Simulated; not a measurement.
**TiSe2 (1H sheet): Hubbard U and Hund's J by constrained RPA**

Aim: U, U′ and J for the Ti d shell of TiSe2 (1H sheet).

Method: non-magnetic PBE, then constrained RPA, plane waves, PAW.

This is a report of a sequence of runs, with most program output left out.

## Step 1: The starting structure

The cell holds 3 atoms: 1 Ti and 2 Se. Its edges and angles: a = 3.493 Å, b = 3.493 Å, c = 30.368 Å, α = 90.0°, β = 90.0°, γ = 120.0°. Vacuum lies along c.

The structure was relaxed with PBE. The structure was generated from a model, not taken from a measurement. The runs that relaxed it are not among those shown. The program's search for lower electronic states was switched off, so nothing shows that the state found is the lowest. The default PAW set here is soft_2. Its files were made with PBE. The Coulomb interaction is cut off across the vacuum.

## Step 2: PBE bands and orbital weights

This step: DFT, PBE, plane waves, PAW.

Input file input.yaml:

```yaml
crystal:
  lattice:
    - [-3.02516124, 1.74657765, 0.0]
    - [0.0, -3.49315531, 0.0]
    - [0.0, 0.0, 30.36808379]
  atoms:
    - { symbol: Ti, position: [0.0, 0.0, 0.3120989803] }
    - { symbol: Se, position: [0.3333333333, 0.6666666667, 0.3654048264] }
    - { symbol: Se, position: [0.3333333333, 0.6666666667, 0.2587931342] }
  periodic: [true, true, false]
kpoints:
  mp_grid: { grid: [9, 9, 1] }
  band_path:
    path:
      - [0.0, 0.0, 0.0]
      - [0.5, 0.0, 0.0]
      - [0.33333333, 0.33333333, 0.0]
      - [0.0, 0.0, 0.0]
    npoints: 10
hamiltonian:
  xc: pbe
scf:
  occupations: { method: gaussian, width: 0.08 }
  n_extra_bands: 19
  max_iter: 150
  lower_state_search: "off"
output:
  eigenvalues: true
  forces: true
  stress: true
  fatbands: true
  write_density: true
  write_potential: true
  elf: true
  volumetric_format: npy
```

Started as:

```bash
$ dft run input.yaml --threads 8 --pin off --max-ram 14745MiB --backend cpu --events-out ev --progress --plain --runs-dir out
```

Wall time 10 s (8 threads of Arm Neoverse V1, shared host); peak memory 1 GiB.

Numbers from this step:

```
filled bands         : 22
gap                  : 0.6014 eV
valence top at       : Γ
conduction bottom at : k = (0.400, 0.000, 0.000)
least direct gap     : 0.9350 eV
```

The gap is indirect, with the least direct gap 0.33 eV higher.

Electronic bands along the path, in eV, zero at the Fermi level:

```
  point  band 19  band 20  band 21  band 22  band 23  band 24  band 25  band 26
      Γ    -1.16    -0.87    -0.30    -0.30     1.19     2.82     2.82     3.01
halfway    -2.13    -1.07    -0.87    -0.61     0.60     2.36     2.36     2.61
      M    -2.85    -1.62    -0.73    -0.61     0.32     1.99     2.32     3.42
halfway    -2.80    -1.98    -1.84    -0.76     0.67     2.02     2.45     3.16
      K    -3.29    -2.68    -2.30    -0.83     0.93     1.80     2.76     2.96
halfway    -2.30    -1.60    -1.18    -0.42     0.55     2.15     2.38     2.49
      Γ    -1.16    -0.87    -0.30    -0.30     1.19     2.82     2.82     3.01
```

Of the projections kept (Ti 3d, Se 4p), the largest for each band there; the rest of the weight can lie on other orbitals:

```
point     band 19     band 20     band 21     band 22     band 23     band 24     band 25     band 26
    Γ  Ti 3d 0.56  Se 4p 0.99  Ti 3d 0.53  Ti 3d 0.53  Ti 3d 0.80  Se 4p 0.53  Se 4p 0.53  Se 4p 0.56
    M  Se 4p 0.75  Se 4p 0.55  Se 4p 0.76  Se 4p 0.91  Ti 3d 0.73  Ti 3d 0.94  Ti 3d 0.89  Ti 3d 0.57
    K  Se 4p 0.87  Se 4p 0.75  Se 4p 0.97  Se 4p 0.66  Ti 3d 0.90  Ti 3d 0.91  Ti 3d 0.76  Ti 3d 0.62
    Γ  Ti 3d 0.56  Se 4p 0.99  Ti 3d 0.53  Ti 3d 0.53  Ti 3d 0.80  Se 4p 0.53  Se 4p 0.53  Se 4p 0.56
```

Valence density in the ca plane at fractional y = 0.667, with atoms of Se within 0.2 Å of it. It is the smooth field of the valence electrons, not physical close to the nuclei.

Values in e/Å³, 5 rows by 16 columns, each cell a mean:
```
 0  0  0  0  0  0  0  0  0  0  0  0  0  0  0  0
 0  0  0  0  0  0  0  0  0  0  0  0  0  0  0  0
 0  0  0  0  0  0  1  7  0  0  7  1  0  0  0  0
 0  0  0  0  0  0  2 15  1  1 16  1  0  0  0  0
 0  0  0  0  0  0  0  1  0  0  1  0  0  0  0  0
```
Columns run along c (16.0 Å, from fractional 0.02 to 0.55 of the cell), rows up along a (3.5 Å). Atoms in or near the plane, at fractional coordinates: Se at (0.37, 0.33), Se at (0.26, 0.33).

ELF in the ca plane at fractional y = 0.667, with atoms of Se within 0.2 Å of it. It is the smooth field of the valence electrons, not physical close to the nuclei.

Values, 5 rows by 16 columns, each cell a mean:
```
0.00 0.00 0.00 0.00 0.00 0.02 0.12 0.28 0.11 0.12 0.28 0.12 0.02 0.00 0.00 0.00
0.00 0.00 0.00 0.00 0.01 0.14 0.48 0.61 0.27 0.28 0.61 0.47 0.14 0.01 0.00 0.00
0.00 0.00 0.00 0.00 0.07 0.53 0.83 0.60 0.51 0.53 0.60 0.83 0.52 0.06 0.00 0.00
0.00 0.00 0.00 0.00 0.09 0.60 0.83 0.42 0.51 0.52 0.42 0.84 0.58 0.08 0.00 0.00
0.00 0.00 0.00 0.00 0.03 0.31 0.71 0.74 0.42 0.43 0.74 0.71 0.29 0.02 0.00 0.00
```
Columns run along c (16.0 Å, from fractional 0.02 to 0.55 of the cell), rows up along a (3.5 Å). Atoms in or near the plane, at fractional coordinates: Se at (0.37, 0.33), Se at (0.26, 0.33).

## Step 3: Constrained RPA: Ti d, bands c1 to c5, 6×6×1 mesh, medium accuracy

Constrained RPA screens the interaction with every transition except those inside the target bands, which a later many-body model would treat itself.

This step: constrained RPA on PBE, plane waves, PAW.

input.yaml, the sections that differ from step 2:

```yaml
kpoints:
  mp_grid: { grid: [9, 9, 1] }
output:
  crpa:
    kmesh: [6, 6, 1]
    target_bands: [c1, c5]
    projections: [{ species: Ti, l: d, shell: 3 }]
  local_orbitals:
    kmesh: [12, 12, 1]
    orbitals: [{ species: Ti, l: d, shell: 3 }]
    window: { bands: [c1, c5] }
    seedname: lo
# crystal, hamiltonian, scf: as in step 2
```

Run time: 2.9 min. Hardware: 8 threads; peak memory 2.8 GiB.

This step gave:

| Property | Result |
| --- | --- |
| U | 2.013 eV |
| U prime (inter-orbital) | 1.461 eV |
| J | 0.2545 eV |
| bare V | 12.20 eV |
| bare J | 0.3849 eV |
| stated bound on U | 0.003240 eV |
| U over bare V | 0.1650 |
| electrons in the window | 0 |
| head of the constrained inverse dielectric matrix | 0.4122 |
| least eigenvalue of the projection's overlap | 0.4263 |
| target functions | 5 |
| bands in the sums | 54 |
| r.m.s. miss of the model bands | 0.001223 eV |
| width of the target bands | 3.391 eV |
| weight of the projected orbitals in the window | 0.6828 |

On the Ti d shell, screening brings the on-site interaction from 12.2 eV down to U = 2.01 eV.

Kanamori averages over each shell's functions. Crpa shells, by row:

```
site  element  shell  orbitals  U (eV)  U' (eV)  J (eV)  bare V (eV)  bare V' (eV)  bare J (eV)  bound on U (eV)
   1       Ti     3D         5   2.013    1.461  0.2545         12.2         11.35       0.3849          0.00324
```

Density-density elements U_iijj, eV. U matrix, by row:

```
   orbital  Ti1 dz2  Ti1 dxz  Ti1 dyz  Ti1 dx2-y2  Ti1 dxy
   Ti1 dz2    2.412    1.606    1.606       1.465    1.465
   Ti1 dxz    1.606    1.845    1.345       1.382    1.388
   Ti1 dyz    1.606    1.345    1.845       1.388    1.382
Ti1 dx2-y2    1.465    1.382    1.388       1.982    1.581
   Ti1 dxy    1.465    1.388    1.382       1.581    1.982
```

Exchange elements U_ijji, eV. J matrix, by row:

```
   orbital  Ti1 dz2  Ti1 dxz  Ti1 dyz  Ti1 dx2-y2  Ti1 dxy
   Ti1 dz2        -    0.203    0.203       0.356    0.356
   Ti1 dxz    0.203        -     0.25       0.248     0.24
   Ti1 dyz    0.203     0.25        -        0.24    0.248
Ti1 dx2-y2    0.356    0.248     0.24           -    0.201
   Ti1 dxy    0.356     0.24    0.248       0.201        -
```

Projected local orbitals of the target window. Electronic bands along the path, in eV, zero at the Fermi level; # counts the bands kept:

```
  point    #1    #2    #3    #4
      Γ  1.19  2.82  2.82  3.01
halfway  0.60  2.36  2.36  2.61
      M  0.32  1.99  2.32  3.42
halfway  0.67  2.02  2.45  3.16
      K  0.93  1.80  2.76  2.96
halfway  0.55  2.15  2.38  2.49
      Γ  1.19  2.82  2.82  3.01
```

The same for Kohn-Sham, solved directly:

```
point    #1    #2    #3    #4
    Γ  1.19  2.82  2.82  3.01
    M  0.32  1.99  2.32  3.42
    K  0.93  1.80  2.76  2.96
    Γ  1.19  2.82  2.82  3.01
```

Onsite levels, by row:

```
   orbital  level less Fermi level (eV)
   Ti1 dz2                        1.555
   Ti1 dxz                        3.182
   Ti1 dyz                        3.182
Ti1 dx2-y2                        1.842
   Ti1 dxy                        1.842
```

Largest distinct elements between sites. Hoppings, by row:

```
      from          to     cell  distance (Å)   t (eV)
   Ti1 dz2  Ti1 dx2-y2   -1 0 0         3.493   0.3083
   Ti1 dz2     Ti1 dxy    1 0 0         3.493  -0.3052
Ti1 dx2-y2     Ti1 dxy    1 0 0         3.493   0.2692
   Ti1 dz2     Ti1 dxy   0 -1 0         3.493  -0.2289
Ti1 dx2-y2     Ti1 dz2   0 -1 0         3.493  -0.2203
   Ti1 dxy     Ti1 dxy   0 -1 0         3.493   0.2105
   Ti1 dxy  Ti1 dx2-y2    0 1 0         3.493  -0.1842
   Ti1 dyz     Ti1 dxz    2 2 0         6.986   0.1759
Ti1 dx2-y2  Ti1 dx2-y2  -1 -1 0         3.493   0.1614
   Ti1 dyz     Ti1 dyz   0 -2 0         6.986    0.127
   Ti1 dxy  Ti1 dx2-y2    1 1 0         3.493   0.0992
   Ti1 dxz     Ti1 dxz   -1 0 0         3.493   -0.093
```

## Step 4: Constrained RPA: Ti d + anion p, bands v6 to c5, 6×6×1 mesh, medium accuracy

input.yaml, the sections that differ from step 3:

```yaml
output:
  crpa:
    kmesh: [6, 6, 1]
    target_bands: [v6, c5]
    projections: [{ species: Ti, l: d, shell: 3 }, { species: Se, l: p, shell: 4 }]
  local_orbitals:
    kmesh: [12, 12, 1]
    orbitals: [{ species: Ti, l: d, shell: 3 }, { species: Se, l: p, shell: 4 }]
    window: { bands: [v6, c5] }
    seedname: lo
# crystal, kpoints, hamiltonian, scf: as in step 3
```

It took 10 min on 8 threads; peak memory 3.5 GiB; 78 min of CPU time.

This step gave:

```
U                                                 : 8.984 eV
U prime (inter-orbital)                           : 8.063 eV
J                                                 : 0.4625 eV
bare V                                            : 16.59 eV
bare J                                            : 0.5701 eV
stated bound on U                                 : 0.02296 eV
U over bare V                                     : 0.5414
electrons in the window                           : 12
head of the constrained inverse dielectric matrix : 0.8278
least eigenvalue of the projection's overlap      : 0.7020
target functions                                  : 11
bands in the sums                                 : 54
r.m.s. miss of the model bands                    : 2.21e-4 eV
width of the target bands                         : 8.263 eV
weight of the projected orbitals in the window    : 0.9521
```

On the Ti d shell, screening brings the on-site interaction from 16.6 eV down to U = 8.98 eV.

Kanamori averages over each shell's functions. Crpa shells, by row:

```
site  element  shell  orbitals  U (eV)  U' (eV)  J (eV)  bare V (eV)  bare V' (eV)  bare J (eV)  bound on U (eV)
   1       Ti     3D         5   8.984    8.063  0.4625        16.59         15.45       0.5701          0.02296
   2       Se     4P         3   6.437    5.593  0.4322        11.23         9.977       0.6405          0.01815
   3       Se     4P         3   6.437    5.593  0.4322        11.23         9.977       0.6405          0.01815
```

Projected local orbitals of the target window. The electronic bands at the labelled points (eV, zero at the Fermi level; v1 is the highest filled band, c1 the lowest empty one):

```
  point     v4     v3     v2     v1    c1    c2    c3    c4
      Γ  -1.16  -0.87  -0.30  -0.30  1.19  2.82  2.82  3.01
halfway  -2.13  -1.07  -0.87  -0.61  0.60  2.36  2.36  2.61
      M  -2.85  -1.62  -0.73  -0.61  0.32  1.99  2.32  3.42
halfway  -2.80  -1.98  -1.84  -0.76  0.67  2.02  2.45  3.16
      K  -3.29  -2.68  -2.30  -0.83  0.93  1.80  2.76  2.96
halfway  -2.30  -1.60  -1.18  -0.42  0.55  2.15  2.38  2.49
      Γ  -1.16  -0.87  -0.30  -0.30  1.19  2.82  2.82  3.01
```

The same for Kohn-Sham, solved directly:

```
point     v4     v3     v2     v1    c1    c2    c3    c4
    Γ  -1.16  -0.87  -0.30  -0.30  1.19  2.82  2.82  3.01
    M  -2.85  -1.62  -0.73  -0.61  0.32  1.99  2.32  3.42
    K  -3.29  -2.68  -2.30  -0.83  0.93  1.80  2.76  2.96
    Γ  -1.16  -0.87  -0.30  -0.30  1.19  2.82  2.82  3.01
```

Onsite levels, by row:

```
   orbital  level less Fermi level (eV)
   Ti1 dz2                       0.9611
   Ti1 dxz                        1.363
   Ti1 dyz                        1.363
Ti1 dx2-y2                       0.8655
   Ti1 dxy                       0.8655
    Se2 pz                       -1.138
    Se2 px                       -1.115
    Se2 py                       -1.115
    Se3 pz                       -1.138
    Se3 px                       -1.115
    Se3 py                       -1.115
```

Largest distinct elements between sites. Hoppings, by row:

```
   from          to     cell  distance (Å)   t (eV)
 Se2 pz      Se3 pz    0 0 0         3.238    1.261
Ti1 dxz      Se2 px  -1 -1 0         2.586    1.114
 Se2 py      Se2 py   0 -1 0         3.493   0.8276
Ti1 dxy      Se3 py  -1 -1 0         2.586  -0.7453
Ti1 dyz      Se2 py    0 0 0         2.586   0.7348
Ti1 dxz      Se3 pz  -1 -1 0         2.586    0.678
Ti1 dyz      Se2 px   0 -1 0         2.586  -0.6567
 Se2 px      Se2 px    1 0 0         3.493   0.6012
 Se3 pz     Ti1 dyz    0 0 0         2.586  -0.5871
 Se2 pz  Ti1 dx2-y2    1 1 0         2.586   0.5103
 Se2 pz     Ti1 dz2    0 0 0         2.586  -0.4992
 Se2 py     Ti1 dxy    0 0 0         2.586  -0.4792
```

## Step 5: The windows together

Times are wall times on 8 threads of Arm Neoverse V1, shared host, good to a factor of about two.

```
        target  bands  functions  width (eV)  bare V (eV)  U (eV)  U′ (eV)  J (eV)   U/V     time
          Ti d  c1–c5          5        3.39        12.20    2.01     1.46    0.25  0.16  2.9 min
Ti d + anion p  v6–c5         11        8.26        16.59    8.98     8.06    0.46  0.54   10 min
```

## Step 6: What came out

| Property | Result |
| --- | --- |
| Ti d | U 2.01 eV, U′ 1.46 eV, J 0.25 eV, bare V 12.2 eV |
| Ti d + anion p | U 8.98 eV, U′ 8.06 eV, J 0.46 eV, bare V 16.6 eV |
| method | constrained RPA on non-magnetic PBE, 6×6×1 mesh, static; search for lower states off |

What this shows: For Ti d, screening cuts the on-site interaction from 12.20 eV to 2.01 eV. U − 2J differs from U′ by +0.04 eV, so the Kanamori relation holds well. U is 0.59 times the width of the target bands. With the window Ti d + anion p U becomes 8.98 eV and the bare V 16.59 eV, so U/V goes from 0.16 to 0.54. The window Ti d is empty, so it holds no transition to leave out and its U is the fully screened RPA value. The parent state is non-magnetic and the interaction static (zero frequency); U depends on the window and the orbitals, so it belongs to this model alone. A window that holds the anion p bands defines a model with explicit ligands; its U belongs to that model and is not the U of DFT+U.

[Paths, hosts, dates, memory and timing lines, banners, echoed tables and standing remarks are left out of the program output.]

[Logs are printed without paths, hosts, clocks, repeated set-up lines and the standing remarks that a program may print on its own settings, such as how far it seeks lower states.]

[Runs of the session that timed out or met a known fault of the program may be left out.]

[Hosts, paths, dates, database ids (printed as entryN), source tags and the programs' standing remarks are cut or masked in the printed files.]
